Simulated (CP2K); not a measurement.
# Near-edge X-ray absorption of hexafluorobenzene by TDDFT, part 2 of 2

Aim: the absorption lines of gas-phase hexafluorobenzene (C K edge), atom by atom, and how they depend on functional, basis and the core-level correction.

CP2K 2026.2; core excitations of hexafluorobenzene by linear-response TDDFT with core-valence separation.

So far. Step 4 (GW2X correction, C K edge): Against PBEh(45%) in aug-cc-pVDZ, the leading line moves by +5.76 eV, to 289.92 eV. Step 5 (Another functional, C K edge): Against PBEh(45%) in aug-cc-pVDZ, the leading line moves by +3.97 eV, to 288.13 eV; the strength of C2's goes from 0.0582 to 0.0671. The next line of C2 over the strength cut lies 1.49 eV higher, against 1.12.

## 6. GW2X on another functional, C K edge

Level of this step: core excitations by linear-response TDDFT with core-valence separation, all-electron GAPW, PBEh(60%), GW2X correction of the core level (CP2K).

Changed: functional from PBEh(45%) to PBEh(60%) and GW2X switched on. The orbitals of the earlier run with this functional and basis are copied in, so most of the SCF is skipped.

File run.inp:

```
&GLOBAL
  PROJECT mol
  RUN_TYPE ENERGY
  PRINT_LEVEL LOW
  PREFERRED_DIAG_LIBRARY SCALAPACK
&END GLOBAL
&FORCE_EVAL
  &DFT
    BASIS_SET_FILE_NAME EMSL_BASIS_SETS
    POTENTIAL_FILE_NAME POTENTIAL
    AUTO_BASIS RI_XAS MEDIUM
    CHARGE 0
    &MGRID
      CUTOFF 300
      REL_CUTOFF 50
      NGRIDS 5
    &END MGRID
    &QS
      METHOD GAPW
    &END QS
    &POISSON
      PERIODIC NONE
      PSOLVER WAVELET
    &END POISSON
    &SCF
      SCF_GUESS RESTART
      EPS_SCF 1.0E-07
      MAX_SCF 60
    &END SCF
    &XC
      &XC_FUNCTIONAL
        &HYB_GGA_XC_PBEH
          _BETA 0.60
        &END HYB_GGA_XC_PBEH
      &END XC_FUNCTIONAL
      &HF
        FRACTION 0.6
        &MEMORY
          MAX_MEMORY 6000
        &END MEMORY
      &END HF
    &END XC
    &XAS_TDP
      &DONOR_STATES
        DEFINE_EXCITED BY_INDEX
        ATOM_LIST 2
        STATE_TYPES 1s
        N_SEARCH 12
        LOCALIZE
      &END DONOR_STATES
      TAMM_DANCOFF T
      N_EXCITED 30
      GRID C 150 200
      &KERNEL
        RI_REGION 3
        &XC_FUNCTIONAL
          &HYB_GGA_XC_PBEH
            _BETA 0.60
          &END HYB_GGA_XC_PBEH
        &END XC_FUNCTIONAL
        &EXACT_EXCHANGE
          FRACTION 0.6
        &END EXACT_EXCHANGE
      &END KERNEL
      &GW2X
      &END GW2X
    &END XAS_TDP
    &LOCALIZE
    &END LOCALIZE
  &END DFT
  &SUBSYS
    &CELL
      ABC 14 14 14
      PERIODIC NONE
    &END CELL
    &TOPOLOGY
      &CENTER_COORDINATES
      &END CENTER_COORDINATES
    &END TOPOLOGY
    &COORD
      F     2.673452    0.571479    0.131308
      C     1.362255    0.285569    0.066448
      C     0.938810   -1.040184   -0.015749
      F     1.843324   -2.036675   -0.040917
      C    -0.426774   -1.321030   -0.077244
      F    -0.850240   -2.592232   -0.139889
      C    -1.362168   -0.285549   -0.066427
      F    -2.673280   -0.571605   -0.131436
      C    -0.938848    1.040241    0.015584
      F    -1.843470    2.036641    0.041338
      C     0.426785    1.321055    0.077043
      F     0.850153    2.592289    0.139942
    &END COORD
    &KIND F
      BASIS_SET aug-cc-pVDZ
      POTENTIAL ALL
    &END KIND
    &KIND C
      BASIS_SET aug-cc-pVDZ
      POTENTIAL ALL
    &END KIND
  &END SUBSYS
&END FORCE_EVAL
```

Command:

```sh
$ OMP_NUM_THREADS=4 cp2k.psmp -i run.inp -o run.out
```

Numbers of over 12 decimals in the logs are rounded to 6 here.

The program printed:

```text
 [... SCF ...]
 Total energy:                                              -826.932553
 [...]
  # Start of calculations for donor state of type 1s for atom   2 of kind C
    The following localized MO(s) have been associated with the donor state(s)
    based on the overlap with the components of a minimal STO basis:
                                             Spin   MO index     overlap(sum)
                                                1         11          0.99100
[...]
4                        0.000004
      Final GW2X shift for this donor MO (eV):   0.353451
    Calculations done:
    First singlet XAS excitation energy (eV):                288.485911
    Ionization potentials for XPS (GW2X):                    296.131624
  !===========================================================================!
  !     End of TDDFPT driven X-rays absorption spectroscopy calculations      !
  !===========================================================================!
 ENERGY| Total FORCE_EVAL ( QS ) energy [hartree]           -823.838431
```

Run time: 34 s. Hardware: 4 threads of Arm Neoverse V1, shared host; peak memory 4.6 GiB; 1.9 min of CPU time.

The closing ENERGY line (-823.838 Ha) differs from the SCF total energy (-826.933 Ha); it is printed after the GW2X step and isn't used here.

Against PBEh(45%) in aug-cc-pVDZ, the leading line moves by +4.33 eV, to 288.49 eV. The next line of C2 over the strength cut lies 1.48 eV higher, against 1.12.

```
atom  GW2X shift (eV)  core ionisation energy (eV)  leading line (eV)  term value (eV)
  C2             0.35                       296.13             288.49             7.64
```

## 7. Another basis, C K edge

Changed: basis from aug-cc-pVDZ to 6-31G*.

File run.inp:

```
&GLOBAL
  PROJECT mol
  RUN_TYPE ENERGY
  PRINT_LEVEL LOW
  PREFERRED_DIAG_LIBRARY SCALAPACK
&END GLOBAL
&FORCE_EVAL
  &DFT
    BASIS_SET_FILE_NAME EMSL_BASIS_SETS
    POTENTIAL_FILE_NAME POTENTIAL
    AUTO_BASIS RI_XAS MEDIUM
    CHARGE 0
    &MGRID
      CUTOFF 300
      REL_CUTOFF 50
      NGRIDS 5
    &END MGRID
    &QS
      METHOD GAPW
    &END QS
    &POISSON
      PERIODIC NONE
      PSOLVER WAVELET
    &END POISSON
    &SCF
      SCF_GUESS ATOMIC
      EPS_SCF 1.0E-07
      MAX_SCF 60
    &END SCF
    &XC
      &XC_FUNCTIONAL
        &HYB_GGA_XC_PBEH
          _BETA 0.45
        &END HYB_GGA_XC_PBEH
      &END XC_FUNCTIONAL
      &HF
        FRACTION 0.45
        &MEMORY
          MAX_MEMORY 6000
        &END MEMORY
      &END HF
    &END XC
    &XAS_TDP
      &DONOR_STATES
        DEFINE_EXCITED BY_INDEX
        ATOM_LIST 2
        STATE_TYPES 1s
        N_SEARCH 12
        LOCALIZE
      &END DONOR_STATES
      TAMM_DANCOFF T
      N_EXCITED 30
      GRID C 150 200
      &KERNEL
        RI_REGION 3
        &XC_FUNCTIONAL
          &HYB_GGA_XC_PBEH
            _BETA 0.45
          &END HYB_GGA_XC_PBEH
        &END XC_FUNCTIONAL
        &EXACT_EXCHANGE
          FRACTION 0.45
        &END EXACT_EXCHANGE
      &END KERNEL
    &END XAS_TDP
    &LOCALIZE
    &END LOCALIZE
  &END DFT
  &SUBSYS
    &CELL
      ABC 14 14 14
      PERIODIC NONE
    &END CELL
    &TOPOLOGY
      &CENTER_COORDINATES
      &END CENTER_COORDINATES
    &END TOPOLOGY
    &COORD
      F     2.673452    0.571479    0.131308
      C     1.362255    0.285569    0.066448
      C     0.938810   -1.040184   -0.015749
      F     1.843324   -2.036675   -0.040917
      C    -0.426774   -1.321030   -0.077244
      F    -0.850240   -2.592232   -0.139889
      C    -1.362168   -0.285549   -0.066427
      F    -2.673280   -0.571605   -0.131436
      C    -0.938848    1.040241    0.015584
      F    -1.843470    2.036641    0.041338
      C     0.426785    1.321055    0.077043
      F     0.850153    2.592289    0.139942
    &END COORD
    &KIND F
      BASIS_SET 6-31G*
      POTENTIAL ALL
    &END KIND
    &KIND C
      BASIS_SET 6-31G*
      POTENTIAL ALL
    &END KIND
  &END SUBSYS
&END FORCE_EVAL
```

The program printed:

```text
 [... SCF ...]
 Total energy:                                              -826.795991
 [...]
  # Start of calculations for donor state of type 1s for atom   2 of kind C
    The following localized MO(s) have been associated with the donor state(s)
    based on the overlap with the components of a minimal STO basis:
                                             Spin   MO index     overlap(sum)
                                                1          9          0.99813
    The next best overlap for spin 1 is 0.00000 for MO with index    1
    Mulliken population analysis retricted to the associated MO(s) yields:
                                                  Spin  MO index     charge
                                                     1         9      0.999
    Calculations done:
    First singlet XAS excitation energy (eV):                284.117020
  !===========================================================================!
  !     End of TDDFPT driven X-rays absorption spectroscopy calculations      !
  !===========================================================================!
 ENERGY| Total FORCE_EVAL ( QS ) energy [hartree]           -826.795991
```

The job ended after 36 s (4 threads; peak memory 2 GiB).

Against PBEh(45%) in aug-cc-pVDZ, the leading line moves by -0.04 eV, to 284.12 eV. The next line of C2 over the strength cut lies 1.46 eV higher, against 1.12.

```
                             atom  energy (eV)  states  strength, one atom
C2 (bonded to 2 C and F), 6 alike       284.12       1              0.0580
                                        285.58       1              0.0305
                                        289.42       1              0.0236
                                        290.10       1              0.0053
```

## 8. Another input, C K edge

In this try the input is made faulty on purpose, to show what that does.

File run.inp:

```
&GLOBAL
  PROJECT mol
  RUN_TYPE ENERGY
  PRINT_LEVEL LOW
  PREFERRED_DIAG_LIBRARY SCALAPACK
&END GLOBAL
&FORCE_EVAL
  &DFT
    BASIS_SET_FILE_NAME EMSL_BASIS_SETS
    POTENTIAL_FILE_NAME POTENTIAL
    AUTO_BASIS RI_XAS MEDIUM
    CHARGE 0
    &MGRID
      CUTOFF 300
      REL_CUTOFF 50
      NGRIDS 5
    &END MGRID
    &QS
      METHOD GAPW
    &END QS
    &POISSON
      PERIODIC NONE
      PSOLVER WAVELET
    &END POISSON
    &SCF
      SCF_GUESS ATOMIC
      EPS_SCF 1.0E-07
      MAX_SCF 60
    &END SCF
    &XC
      &XC_FUNCTIONAL
        &HYB_GGA_XC_PBEH
          _BETA 0.45
        &END HYB_GGA_XC_PBEH
      &END XC_FUNCTIONAL
      &HF
        FRACTION 0.45
        &MEMORY
          MAX_MEMORY 6000
        &END MEMORY
      &END HF
    &END XC
    &XAS_TDP
      &DONOR_STATES
        DEFINE_EXCITED BY_INDEX
        ATOM_LIST 2
        STATE_TYPES 1s
        N_SEARCH 12
        LOCALIZE
      &END DONOR_STATES
      TAMM_DANCOFF T
      N_EXCITED 30
      GRID C 150 200
      &KERNEL
        RI_REGION 3
        &XC_FUNCTIONAL
          &HYB_GGA_XC_PBEH
            _BETA 0.45
          &END HYB_GGA_XC_PBEH
        &END XC_FUNCTIONAL
        &EXACT_EXCHANGE
          FRACTION 0.45
        &END EXACT_EXCHANGE
      &END KERNEL
    &END XAS_TDP
    &LOCALIZE
    &END LOCALIZE
  &END DFT
  &SUBSYS
    &CELL
      ABC 14 14 14
      PERIODIC NONE
    &END CELL
    &TOPOLOGY
      &CENTER_COORDINATES
      &END CENTER_COORDINATES
    &END TOPOLOGY
    &COORD
      F     2.673452    0.571479    0.131308
      C     1.362255    0.285569    0.066448
      C     0.938810   -1.040184   -0.015749
      F     1.843324   -2.036675   -0.040917
      C    -0.426774   -1.321030   -0.077244
      F    -0.850240   -2.592232   -0.139889
      C    -1.362168   -0.285549   -0.066427
      F    -2.673280   -0.571605   -0.131436
      C    -0.938848    1.040241    0.015584
      F    -1.843470    2.036641    0.041338
      C     0.426785    1.321055    0.077043
      F     0.850153    2.592289    0.139942
    &END COORD
    &KIND F
      BASIS_SET 3-21G*
      POTENTIAL ALL
    &END KIND
    &KIND C
      BASIS_SET 3-21G*
      POTENTIAL ALL
    &END KIND
  &END SUBSYS
&END FORCE_EVAL
```

The program printed:

```text
 [... SCF ...]
 *** WARNING in hfx_energy_potential.F:637 :: The Kohn Sham matrix is not ***
 Total energy:                                              -822.332900
 [...]
  # Start of calculations for donor state of type 1s for atom   2 of kind C
    The following localized MO(s) have been associated with the donor state(s)
    based on the overlap with the components of a minimal STO basis:
                                             Spin   MO index     overlap(sum)
                                                1         11          0.98954
    The next best overlap for spin 1 is 0.00000 for MO with index    1
    Mulliken population analysis retricted to the associated MO(s) yields:
                                                  Spin  MO index     charge
                                                     1        11      0.990
    Calculations done:
    First singlet XAS excitation energy (eV):                282.750781
  !===========================================================================!
  !     End of TDDFPT driven X-rays absorption spectroscopy calculations      !
  !===========================================================================!
 ENERGY| Total FORCE_EVAL ( QS ) energy [hartree]           -822.332900
```

Elapsed: 30 s, on 4 threads; peak memory 1.7 GiB; 57 s of CPU time.

The input has a fault: the basis is far too small. Against PBEh(45%) in aug-cc-pVDZ, the leading line moves by -1.41 eV, to 282.75 eV. The next line of C2 over the strength cut lies 1.99 eV higher, against 1.12.

```
                             atom  energy (eV)  states  strength, one atom
C2 (bonded to 2 C and F), 6 alike       282.75       1              0.0561
                                        284.74       1              0.0302
                                        288.39       1              0.0225
                                        289.06       1              0.0065
```

## 9. The C K edge level by level

```
           level  exact exchange (%)  C2 (eV)
       PBEh(45%)                  45   284.16
       PBEh(60%)                  60   288.13
PBEh(45%) + GW2X                  45   289.92
PBEh(60%) + GW2X                  60   288.49
```

Leading lines.

## 10. Results

```
C 1s ionisation energy, PBEh(45%) + GW2X  : C2 295.84 eV
C K edge, leading lines, PBEh(45%) + GW2X : C2 289.92 eV
```

What this shows: With GW2X the ionisation energy of C2 follows the functional less (295.84 and 296.13 eV) than the term value does (5.92 and 7.64 eV). At the C K edge the leading line of C2 moves from 284.2 eV (PBEh(45%)) to 288.1 eV (PBEh(60%)); with GW2X it lies at 289.9 eV (PBEh(45%)) and 288.5 eV (PBEh(60%)). Lines are vertical, at one geometry, with no vibrational structure. GW2X ionisation energies and lines can be off by 1 to 2 eV either way, and a good line position may hide errors that cancel. These values hold no scalar relativity, about 0.1 eV for C 1s. Rydberg lines, and the discretised continuum above threshold, depend on the basis and the box.

[Banner, clock and machine lines of the logs are left out without a mark of their own.]

[Logs are printed without paths, hosts, clocks, repeated set-up lines and the standing remarks that a program may print on its own settings, such as how far it seeks lower states.]

[Hosts, paths, dates, database ids (printed as entryN), source tags and the programs' standing remarks are cut or masked in the printed files.]
